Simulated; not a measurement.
# The stack of 1T-ZrSeTe under silicene, shifted by two thirds of the diagonal between two gates, part 3 of 3

Aim: screening and gap of the neutral stack of 1T-ZrSeTe under silicene, shifted by two thirds of the diagonal between oppositely charged gates.

Plane-wave DFT, PBE-D3(BJ), built-in PAW.

So far. Step 6 (Gated layer, displacement field 3.62 V/nm): There is no gap.

### Step 7. Gated layer, displacement field -3.62 V/nm

File input.yaml:

```yaml
crystal:
  lattice:
    - [3.8245004779, 0.0, 0.0]
    - [-1.912250239, 3.3121145706, 0.0]
    - [0.0, 0.0, 44.1438913165]
  atoms:
    - { symbol: Te, position: [0.6666666667, 0.3333333333, 0.4202166924] }
    - { symbol: Zr, position: [0.0, 0.0, 0.4629254979] }
    - { symbol: Se, position: [0.3333333333, 0.6666666667, 0.497620454] }
    - { symbol: Si, position: [0.3333333333, 0.6666666667, 0.5667690027] }
    - { symbol: Si, position: [0.0, 0.0, 0.5797833076] }
  periodic: [true, true, false]
  symmetry: { detect: true }
kpoints:
  mp_grid: { grid: [42, 42, 1] }
  band_path:
    path: [[0, 0, 0], [0.5, 0, 0], [0.33333333, 0.33333333, 0], [0, 0, 0]]
    npoints: 16
hamiltonian:
  xc: pbe
  dispersion: d3bj
scf:
  occupations: { method: fermi_dirac, width: 0.02585 }
  convergence: { dr2_threshold: 1.0e-10 }
output:
  forces: true
  eigenvalues: true
  dos: { projected: true, e_range: [-3, 3], de: 0.01 }
  write_potential: true
  write_density: true
  volumetric_format: npy
  elf: true
external_charges:
  - { charge: 0, barrier: 10, axis: 3, height: 28.594, sigma: 0.25 }
  - { charge: 0.025334, axis: 3, height: 30.094, sigma: 0.42 }
  - { charge: 0, barrier: 10, axis: 3, height: 15.55, sigma: 0.25 }
  - { charge: -0.025334, axis: 3, height: 14.05, sigma: 0.42 }
```

Started as:

```sh
> dft run input.yaml --threads 4 --pin off --max-ram 12288MiB --backend cpu --events-out ev --progress --plain --runs-dir out
```

Numbers of over 12 decimals in the logs are rounded to 6 here.

What it wrote:

```text
[...]
Crystal: 5 atoms, lattice volume = 559.179 Å³
Basis set: ecut = 420 eV, 10887 PW (Γ), exchange–correlation on 54×54×600 points (8 copies of the dense FFT grid, shifted against one another)
Bands: 32, of which v1, the nominal top of the filled ones, is band 26 counted from 1 (25 counted from 0)
Symmetry: 6 space group operations
[...]
k-points: 169 of 1764 (time reversal used)
[...]
--- Band table (eV; the first three rows and the last of 169) ---
  k-point 0: bands = [... 22 lower, -5.5229, -5.5229, -4.4882, -4.4882, -4.0229, -4.0229, -3.7805, -2.2726, ... 2 higher]
  k-point 1: bands = [... 22 lower, -5.5832, -5.5363, -4.5853, -4.5389, -3.9894, -3.9709, -3.7512, -2.2221, ... 2 higher]
  k-point 2: bands = [... 22 lower, -5.7506, -5.5756, -4.8012, -4.6514, -3.9620, -3.8544, -3.6632, -2.0950, ... 2 higher]
  k-point 168: bands = [... 22 lower, -7.8649, -7.3473, -6.9727, -4.5758, -4.2675, -3.1659, -3.0125, -2.7314, ... 2 higher]
[key lines of the parts left out:]
SCF converged after 12 iterations
Free energy (F): -17908.116799 eV
Fermi energy:    -4.807126 eV
```

Run time: 2.6 min. Hardware: 4 threads of Intel Xeon Platinum 8259CL at 2.50GHz (Skylake/Cascade Lake), shared host; peak memory 2.5 GiB.

The density of states has structure finer than the step of the table below, so its rows give means over 0.1 eV, whole bins alone (the curve runs from -3 to 1.99 eV). Peaks (eV: height): -2.79: 8.87, -2.67: 14.6, -2.64: 10.2, -2.56: 7.87, -1.96: 14.6, -1.12: 6.09, 1.42: 7.96.

Table of density of states by energy, zero at the Fermi level; means over each step:

energy (eV), density of states (states/eV a cell) and a bar:
```
     -2.9        4.5 #################
     -2.8        6.6 ##########################
     -2.7        7.5 ##############################
     -2.6        4.7 ##################
     -2.5        2.8 ##########
     -2.4        2.1 #######
     -2.3        2.2 ########
     -2.2        3.7 ##############
     -2.1        4.2 ################
     -2.0        6.9 ############################
     -1.9        6.7 ###########################
     -1.8        4.3 #################
     -1.7        2.2 ########
     -1.6        2.1 #######
     -1.5        2.2 ########
     -1.4        2.2 ########
     -1.3        2.5 #########
     -1.2        3.7 ##############
     -1.1        5.1 ####################
     -1.0        5.1 ####################
     -0.9        3.8 ##############
     -0.8        2.6 ##########
     -0.7        2.1 #######
     -0.6        2.1 #######
     -0.5        1.8 ######
     -0.4        1.4 ####
     -0.3        1.2 ###
     -0.2        1.0 ###
     -0.1        1.4 ####
      0.0        1.5 #####
      0.1        1.5 #####
      0.2        1.5 #####
      0.3        1.4 ####
      0.4        1.5 #####
      0.5        1.7 ######
      0.6        2.6 #########
      0.7        2.7 ##########
      0.8        3.8 ##############
      0.9        2.1 ########
      1.0        0.7 #
      1.1        0.4 
      1.2        0.5 
      1.3        2.5 #########
      1.4        6.4 ##########################
      1.5        4.3 #################
      1.6        3.5 #############
      1.7        3.0 ###########
      1.8        3.0 ###########
      1.9        2.4 #########
```

There is no gap.

### Step 8. Gated layer, displacement field 5.43 V/nm

Edit input.yaml of step 7 so:

```diff
@@ -34,4 +34,4 @@
   - { charge: 0, barrier: 10, axis: 3, height: 28.594, sigma: 0.25 }
-  - { charge: 0.025334, axis: 3, height: 30.094, sigma: 0.42 }
+  - { charge: -0.038002, axis: 3, height: 30.094, sigma: 0.42 }
   - { charge: 0, barrier: 10, axis: 3, height: 15.55, sigma: 0.25 }
-  - { charge: -0.025334, axis: 3, height: 14.05, sigma: 0.42 }
+  - { charge: 0.038002, axis: 3, height: 14.05, sigma: 0.42 }
```

What it wrote:

```text
[...]
Crystal: 5 atoms, lattice volume = 559.179 Å³
Basis set: ecut = 420 eV, 10887 PW (Γ), exchange–correlation on 54×54×600 points (8 copies of the dense FFT grid, shifted against one another)
Bands: 32, of which v1, the nominal top of the filled ones, is band 26 counted from 1 (25 counted from 0)
Symmetry: 6 space group operations
[...]
k-points: 169 of 1764 (time reversal used)
[...]
--- Band table (eV; the first three rows and the last of 169) ---
  k-point 0: bands = [... 22 lower, -5.4355, -5.4355, -4.4980, -4.4980, -4.0076, -4.0076, -3.7554, -2.1758, ... 2 higher]
  k-point 1: bands = [... 22 lower, -5.4957, -5.4490, -4.5932, -4.5468, -3.9753, -3.9575, -3.7273, -2.1252, ... 2 higher]
  k-point 2: bands = [... 22 lower, -5.6626, -5.4882, -4.8079, -4.6570, -3.9470, -3.8437, -3.6427, -1.9978, ... 2 higher]
  k-point 168: bands = [... 22 lower, -7.8427, -7.3681, -7.0579, -4.4176, -4.1680, -3.1478, -3.0205, -2.7407, ... 2 higher]
[key lines of the parts left out:]
SCF converged after 12 iterations
Free energy (F): -17908.072150 eV
Fermi energy:    -4.750865 eV
```

Elapsed: 2.6 min, on 4 threads; peak memory 2.5 GiB.

There is no gap.

### Step 9. The series together

This step: plane-wave DFT, PBE-D3(BJ), built-in PAW; response to a displacement field between two gates.

The potential behind each gate is read from every run and counted from the uncharged case.

Numbers from this step:

```
electrostatic distance between the gates : 6.567 Å
geometric distance between the gates     : 16.04 Å
```

Electron's potential behind the upper gate less behind the lower, less the value without field. Table of step of the electron's potential energy between the gates by displacement field D/eps0:

| displacement field D/eps0 (V/nm) | step of the electron's potential energy between the gates (eV) |
| --- | --- |
| -3.62 | -2.38 |
| -1.81 | -1.19 |
| 0.00 | 0 |
| 1.81 | 1.19 |
| 3.62 | 2.38 |
| 5.43 | 3.56 |

By hand: 5.43 V/nm over the 16.04 Å between the sheets would give 8.71 V in vacuum; the run has 3.56 V, as over 6.57 Å.

### Step 10. A changed input

This step: plane-wave DFT, PBE-D3(BJ), built-in PAW.

A run with a changed input: it repeats the earlier run at 1.81 V/nm with scf.occupations.width from 0.02585 removed and scf.occupations.method from fermi_dirac to tetrahedron.

input.yaml, the sections that differ from step 8:

```yaml
scf:
  occupations: { method: tetrahedron }
  convergence: { dr2_threshold: 1.0e-10 }
output:
  forces: true
  eigenvalues: true
  write_potential: true
  write_density: true
  volumetric_format: npy
external_charges:
  - { charge: 0, barrier: 10, axis: 3, height: 28.594, sigma: 0.25 }
  - { charge: -0.012667, axis: 3, height: 30.094, sigma: 0.42 }
  - { charge: 0, barrier: 10, axis: 3, height: 15.55, sigma: 0.25 }
  - { charge: 0.012667, axis: 3, height: 14.05, sigma: 0.42 }
# crystal, kpoints, hamiltonian: as in step 8
```

What it wrote:

```text
Warning: output.forces, output.stress, relax.cell or npt_langevin: where a Kohn–Sham band that disperses or a degenerate level is filled in part under the method tetrahedron, the forces or the stress that this run publishes need not agree with its energy (scf.occupations.method in the input reference, under Limitations); prefer a smearing scheme for the forces or the stress
[...]
Crystal: 5 atoms, lattice volume = 559.179 Å³
Basis set: ecut = 420 eV, 10887 PW (Γ), exchange–correlation on 54×54×600 points (8 copies of the dense FFT grid, shifted against one another)
Bands: 32, of which v1, the nominal top of the filled ones, is band 26 counted from 1 (25 counted from 0)
Symmetry: 6 space group operations
[...]
k-points: 169 of 1764 (time reversal used)
[...]
SCF iter   1: F=—  HF=-17908.729247 eV  |F-HF|=—  |Δ(HF+E_count)|=         —  Δρ=1.66e-2  dr2=2.26e0  ethr=3.10e-3  ⟨swp⟩=14.4  Hψ=39979  notcnv=0
[...]
SCF iter  19: F=-17908.130184 eV  HF=-17908.130184 eV  |F-HF|=4.73e-11  |Δ(HF+E_count)|=   1.28e-8  Δρ=5.84e-8  dr2=6.57e-11  ethr=1.00e-12  ⟨swp⟩=17.5  Hψ=46636  notcnv=0
SCF 1 converged in 19 iterations: F = -17908.130184 eV  dr2 = 6.57e-11
[...]
SCF converged after 19 iterations
Stability not checked: this state was not tested for a lower state beside it, because cold or Methfessel-Paxton smearing, or corrected tetrahedra, fill the levels in a way that the test cannot read (fill_not_monotonic; see scf.lower_state_search)
Free energy (F): -17908.130184 eV
[...]
Internal energy: -17908.130184 eV  (E = F + TS)
E sigma→0 (E₀):  -17908.130184 eV
Fermi energy:    -4.765779 eV
[...]
--- Forces (eV/Å), atoms and charges each counted from 1 ---
  atom   1  Te    -0.00000000     0.00000000     0.05474193
  atom   2  Zr    -0.00000000    -0.00000000     0.01134050
  atom   3  Se    -0.00000000    -0.00000000    -0.01163039
  atom   4  Si    -0.00000000     0.00000000    -0.00232636
  atom   5  Si     0.00000000    -0.00000000    -0.04264758
  external charge   1     0.00000000     0.00000000     0.05156107
  external charge   2     0.00000000     0.00000000    -0.00114724
  external charge   3     0.00000000     0.00000000    -0.06103425
  external charge   4     0.00000000     0.00000000     0.00114458
  max |Σ_I F_I| component, the external charges' with the atoms': 2.27e-6 eV/Å
--- Band table (eV; the first three rows and the last of 169) ---
  k-point 0: bands = [... 22 lower, -5.4573, -5.4573, -4.4880, -4.4880, -4.0093, -4.0093, -3.7594, -2.2016, ... 2 higher]
  k-point 1: bands = [... 22 lower, -5.5176, -5.4708, -4.5840, -4.5376, -3.9764, -3.9583, -3.7308, -2.1511, ... 2 higher]
  k-point 2: bands = [... 22 lower, -5.6847, -5.5100, -4.7993, -4.6489, -3.9483, -3.8433, -3.6447, -2.0237, ... 2 higher]
  k-point 168: bands = [... 22 lower, -7.8452, -7.3540, -7.0182, -4.4688, -4.1969, -3.1506, -3.0123, -2.7312, ... 2 higher]
```

Elapsed: 3 min, on 4 threads; peak memory 2.5 GiB.

This step gave:

| Quantity | Value |
| --- | --- |
| potential beyond the upper barrier and gate, less the barrier, from the Fermi level | 5.440 eV |

The electronic bands at the labelled points (eV, zero at the Fermi level):

| point | band 23 | band 24 | band 25 | band 26 | band 27 | band 28 | band 29 | band 30 |
| --- | --- | --- | --- | --- | --- | --- | --- | --- |
| Γ | -0.69 | -0.69 | 0.28 | 0.28 | 0.76 | 0.76 | 1.01 | 2.56 |
| halfway | -2.02 | -1.56 | -1.12 | -0.80 | 0.32 | 1.80 | 1.88 | 2.18 |
| M | -2.11 | -2.05 | -0.97 | -0.56 | -0.16 | 1.33 | 1.60 | 2.25 |
| halfway | -2.82 | -2.31 | -1.96 | -0.21 | 0.46 | 1.35 | 2.22 | 2.33 |
| K | -3.08 | -2.59 | -2.25 | 0.30 | 0.57 | 1.62 | 1.75 | 2.03 |
| halfway | -2.29 | -1.94 | -1.44 | -1.10 | 0.79 | 1.38 | 2.23 | 2.99 |
| Γ | -0.69 | -0.69 | 0.28 | 0.28 | 0.76 | 0.76 | 1.01 | 2.56 |

Force by atom:

| atom | x (eV/Å) | y (eV/Å) | z (eV/Å) | size |
| --- | --- | --- | --- | --- |
| Te1 | 0.0000 | 0.0000 | 0.0547 | 0.0547 |
| Zr2 | 0.0000 | 0.0000 | 0.0113 | 0.0113 |
| Se3 | 0.0000 | 0.0000 | -0.0116 | 0.0116 |
| Si4 | 0.0000 | 0.0000 | -0.0023 | 0.0023 |
| Si5 | 0.0000 | 0.0000 | -0.0426 | 0.0426 |

| quantity | this run | earlier run | difference |
| --- | --- | --- | --- |
| potential beyond the upper barrier and gate, less the barrier, from the Fermi level (eV) | 5.440 | 5.436 | 0.0040 |

Nothing in the table moves by 0.01 in its unit. The run took 19 SCF cycles against 12.

Of the bands kept, 3 cross the Fermi level on this path.

### Step 11. Varying the input

Another changed input: it repeats the earlier run at 1.81 V/nm with basis.xc_grid to 3, basis.ecutwfc to 500 eV and scf.n_extra_bands to 16.

Edit input.yaml of step 10 so:

```diff
@@ -22,4 +22,5 @@
 scf:
-  occupations: { method: tetrahedron }
+  occupations: { method: fermi_dirac, width: 0.02585 }
   convergence: { dr2_threshold: 1.0e-10 }
+  n_extra_bands: 16
 output:
@@ -35 +36,4 @@
   - { charge: 0.012667, axis: 3, height: 14.05, sigma: 0.42 }
+basis:
+  xc_grid: 3
+  ecutwfc: "500 eV"
```

What it wrote:

```text
[...]
Crystal: 5 atoms, lattice volume = 559.179 Å³
Basis set: ecut = 500 eV, 14015 PW (Γ), exchange–correlation on 90×90×972 points (27 copies of the dense FFT grid, shifted against one another)
Bands: 42, of which v1, the nominal top of the filled ones, is band 26 counted from 1 (25 counted from 0)
Symmetry: 6 space group operations
[...]
k-points: 169 of 1764 (time reversal used)
[...]
SCF iter   1: F=—  HF=-17908.732638 eV  |F-HF|=—  |Δ(HF+E_count)|=         —  Δρ=1.66e-2  dr2=2.25e0  ethr=3.10e-3  ⟨swp⟩=16.0  Hψ=65213  notcnv=0  defer=894
[...]
SCF iter  12: F=-17908.133788 eV  HF=-17908.133788 eV  |F-HF|=7.57e-10  |Δ(HF+E_count)|=   3.08e-9  Δρ=6.56e-8  dr2=7.98e-11  ethr=1.00e-12  ⟨swp⟩=31.9  Hψ=82673  notcnv=0
SCF 1 converged in 12 iterations: F = -17908.133788 eV  dr2 = 7.98e-11
[...]
SCF converged after 12 iterations
Free energy (F): -17908.133788 eV
[...]
Internal energy: -17908.130157 eV  (E = F + TS)
E sigma→0 (E₀):  -17908.131972 eV
Entropy (-TS):   -0.003630 eV (-0.726 meV/atom)
Fermi energy:    -4.764637 eV
[...]
--- Forces (eV/Å), atoms and charges each counted from 1 ---
  atom   1  Te     0.00000000     0.00000000     0.05085967
  atom   2  Zr    -0.00000000    -0.00000000     0.01427291
  atom   3  Se    -0.00000000    -0.00000000    -0.00810116
  atom   4  Si    -0.00000000     0.00000000    -0.00536327
  atom   5  Si     0.00000000    -0.00000000    -0.04220236
  external charge   1     0.00000000     0.00000000     0.05158348
  external charge   2     0.00000000     0.00000000    -0.00114722
  external charge   3     0.00000000     0.00000000    -0.06104672
  external charge   4     0.00000000     0.00000000     0.00114460
  max |Σ_I F_I| component, the external charges' with the atoms': 6.99e-8 eV/Å
--- Band table (eV; the first three rows and the last of 169) ---
  k-point 0: bands = [... 22 lower, -5.4605, -5.4605, -4.4859, -4.4859, -4.0055, -4.0055, -3.7566, -2.2045, ... 12 higher]
  k-point 1: bands = [... 22 lower, -5.5207, -5.4739, -4.5818, -4.5354, -3.9727, -3.9547, -3.7281, -2.1540, ... 12 higher]
  k-point 2: bands = [... 22 lower, -5.6878, -5.5131, -4.7970, -4.6465, -3.9447, -3.8398, -3.6420, -2.0266, ... 12 higher]
  k-point 168: bands = [... 22 lower, -7.8433, -7.3518, -7.0156, -4.4714, -4.1980, -3.1468, -3.0089, -2.7284, ... 12 higher]
```

Wall time 4.5 min (4 threads); peak memory 4.1 GiB.

This step gave:

```yaml
energy_at_zero_smearing: -17908.1320 eV
potential_beyond_the_upper_barrier_and_gate_less_the_barrier_from_the_fermi_level: 5.436 eV
```

Electronic bands along the path, in eV, zero at the Fermi level:

| point | band 23 | band 24 | band 25 | band 26 | band 27 | band 28 | band 29 | band 30 |
| --- | --- | --- | --- | --- | --- | --- | --- | --- |
| Γ | -0.70 | -0.70 | 0.28 | 0.28 | 0.76 | 0.76 | 1.01 | 2.56 |
| halfway | -2.02 | -1.56 | -1.12 | -0.79 | 0.33 | 1.80 | 1.88 | 2.18 |
| M | -2.12 | -2.04 | -0.97 | -0.56 | -0.16 | 1.33 | 1.59 | 2.25 |
| halfway | -2.82 | -2.31 | -1.96 | -0.21 | 0.46 | 1.35 | 2.23 | 2.33 |
| K | -3.08 | -2.59 | -2.25 | 0.29 | 0.57 | 1.62 | 1.76 | 2.04 |
| halfway | -2.29 | -1.94 | -1.44 | -1.11 | 0.80 | 1.38 | 2.23 | 2.99 |
| Γ | -0.70 | -0.70 | 0.28 | 0.28 | 0.76 | 0.76 | 1.01 | 2.56 |

Force by atom:

| atom | x (eV/Å) | y (eV/Å) | z (eV/Å) | size |
| --- | --- | --- | --- | --- |
| Te1 | 0.0000 | 0.0000 | 0.0509 | 0.0509 |
| Zr2 | 0.0000 | 0.0000 | 0.0143 | 0.0143 |
| Se3 | 0.0000 | 0.0000 | -0.0081 | 0.0081 |
| Si4 | 0.0000 | 0.0000 | -0.0054 | 0.0054 |
| Si5 | 0.0000 | 0.0000 | -0.0422 | 0.0422 |

| quantity | this run | earlier run | difference |
| --- | --- | --- | --- |
| potential beyond the upper barrier and gate, less the barrier, from the Fermi level (eV) | 5.436 | 5.436 | 1.0e-4 |

Nothing in the table moves by 0.01 in its unit.

### Step 12. Results

| Quantity | Value |
| --- | --- |
| gap with uncharged gates | none |
| electrostatic distance between the gates | 6.57 Å |
| geometric distance between the gates | 16.0 Å |
| gap at 5.43 V/nm | none |

The stack has no gap, with or without a field of 5.4 V/nm. The layers screen the field: the voltage is that of a vacuum gap 9.5 Å narrower than the real distance. The gates are charged sheets behind model barriers, not atoms. Gaps are the smaller of those on the path and on the mesh; band edges between these points would make them smaller still. The main runs have no spin polarisation; a magnetic state could lie lower and would change these results. Spin-orbit coupling is left out, which matters for the bands of elements this heavy.

[Logs are printed without paths, hosts, clocks, repeated set-up lines and the standing remarks that a program may print on its own settings, such as how far it seeks lower states.]

[Hosts, paths, dates, database ids (printed as entryN), source tags and the programs' standing remarks are cut or masked in the printed files.]

[Maps of the electrostatic potential energy from the program leave out the sawtooth potential of an applied field or a dipole correction, so their vacuum need not be flat; planar profiles and work functions include it.]
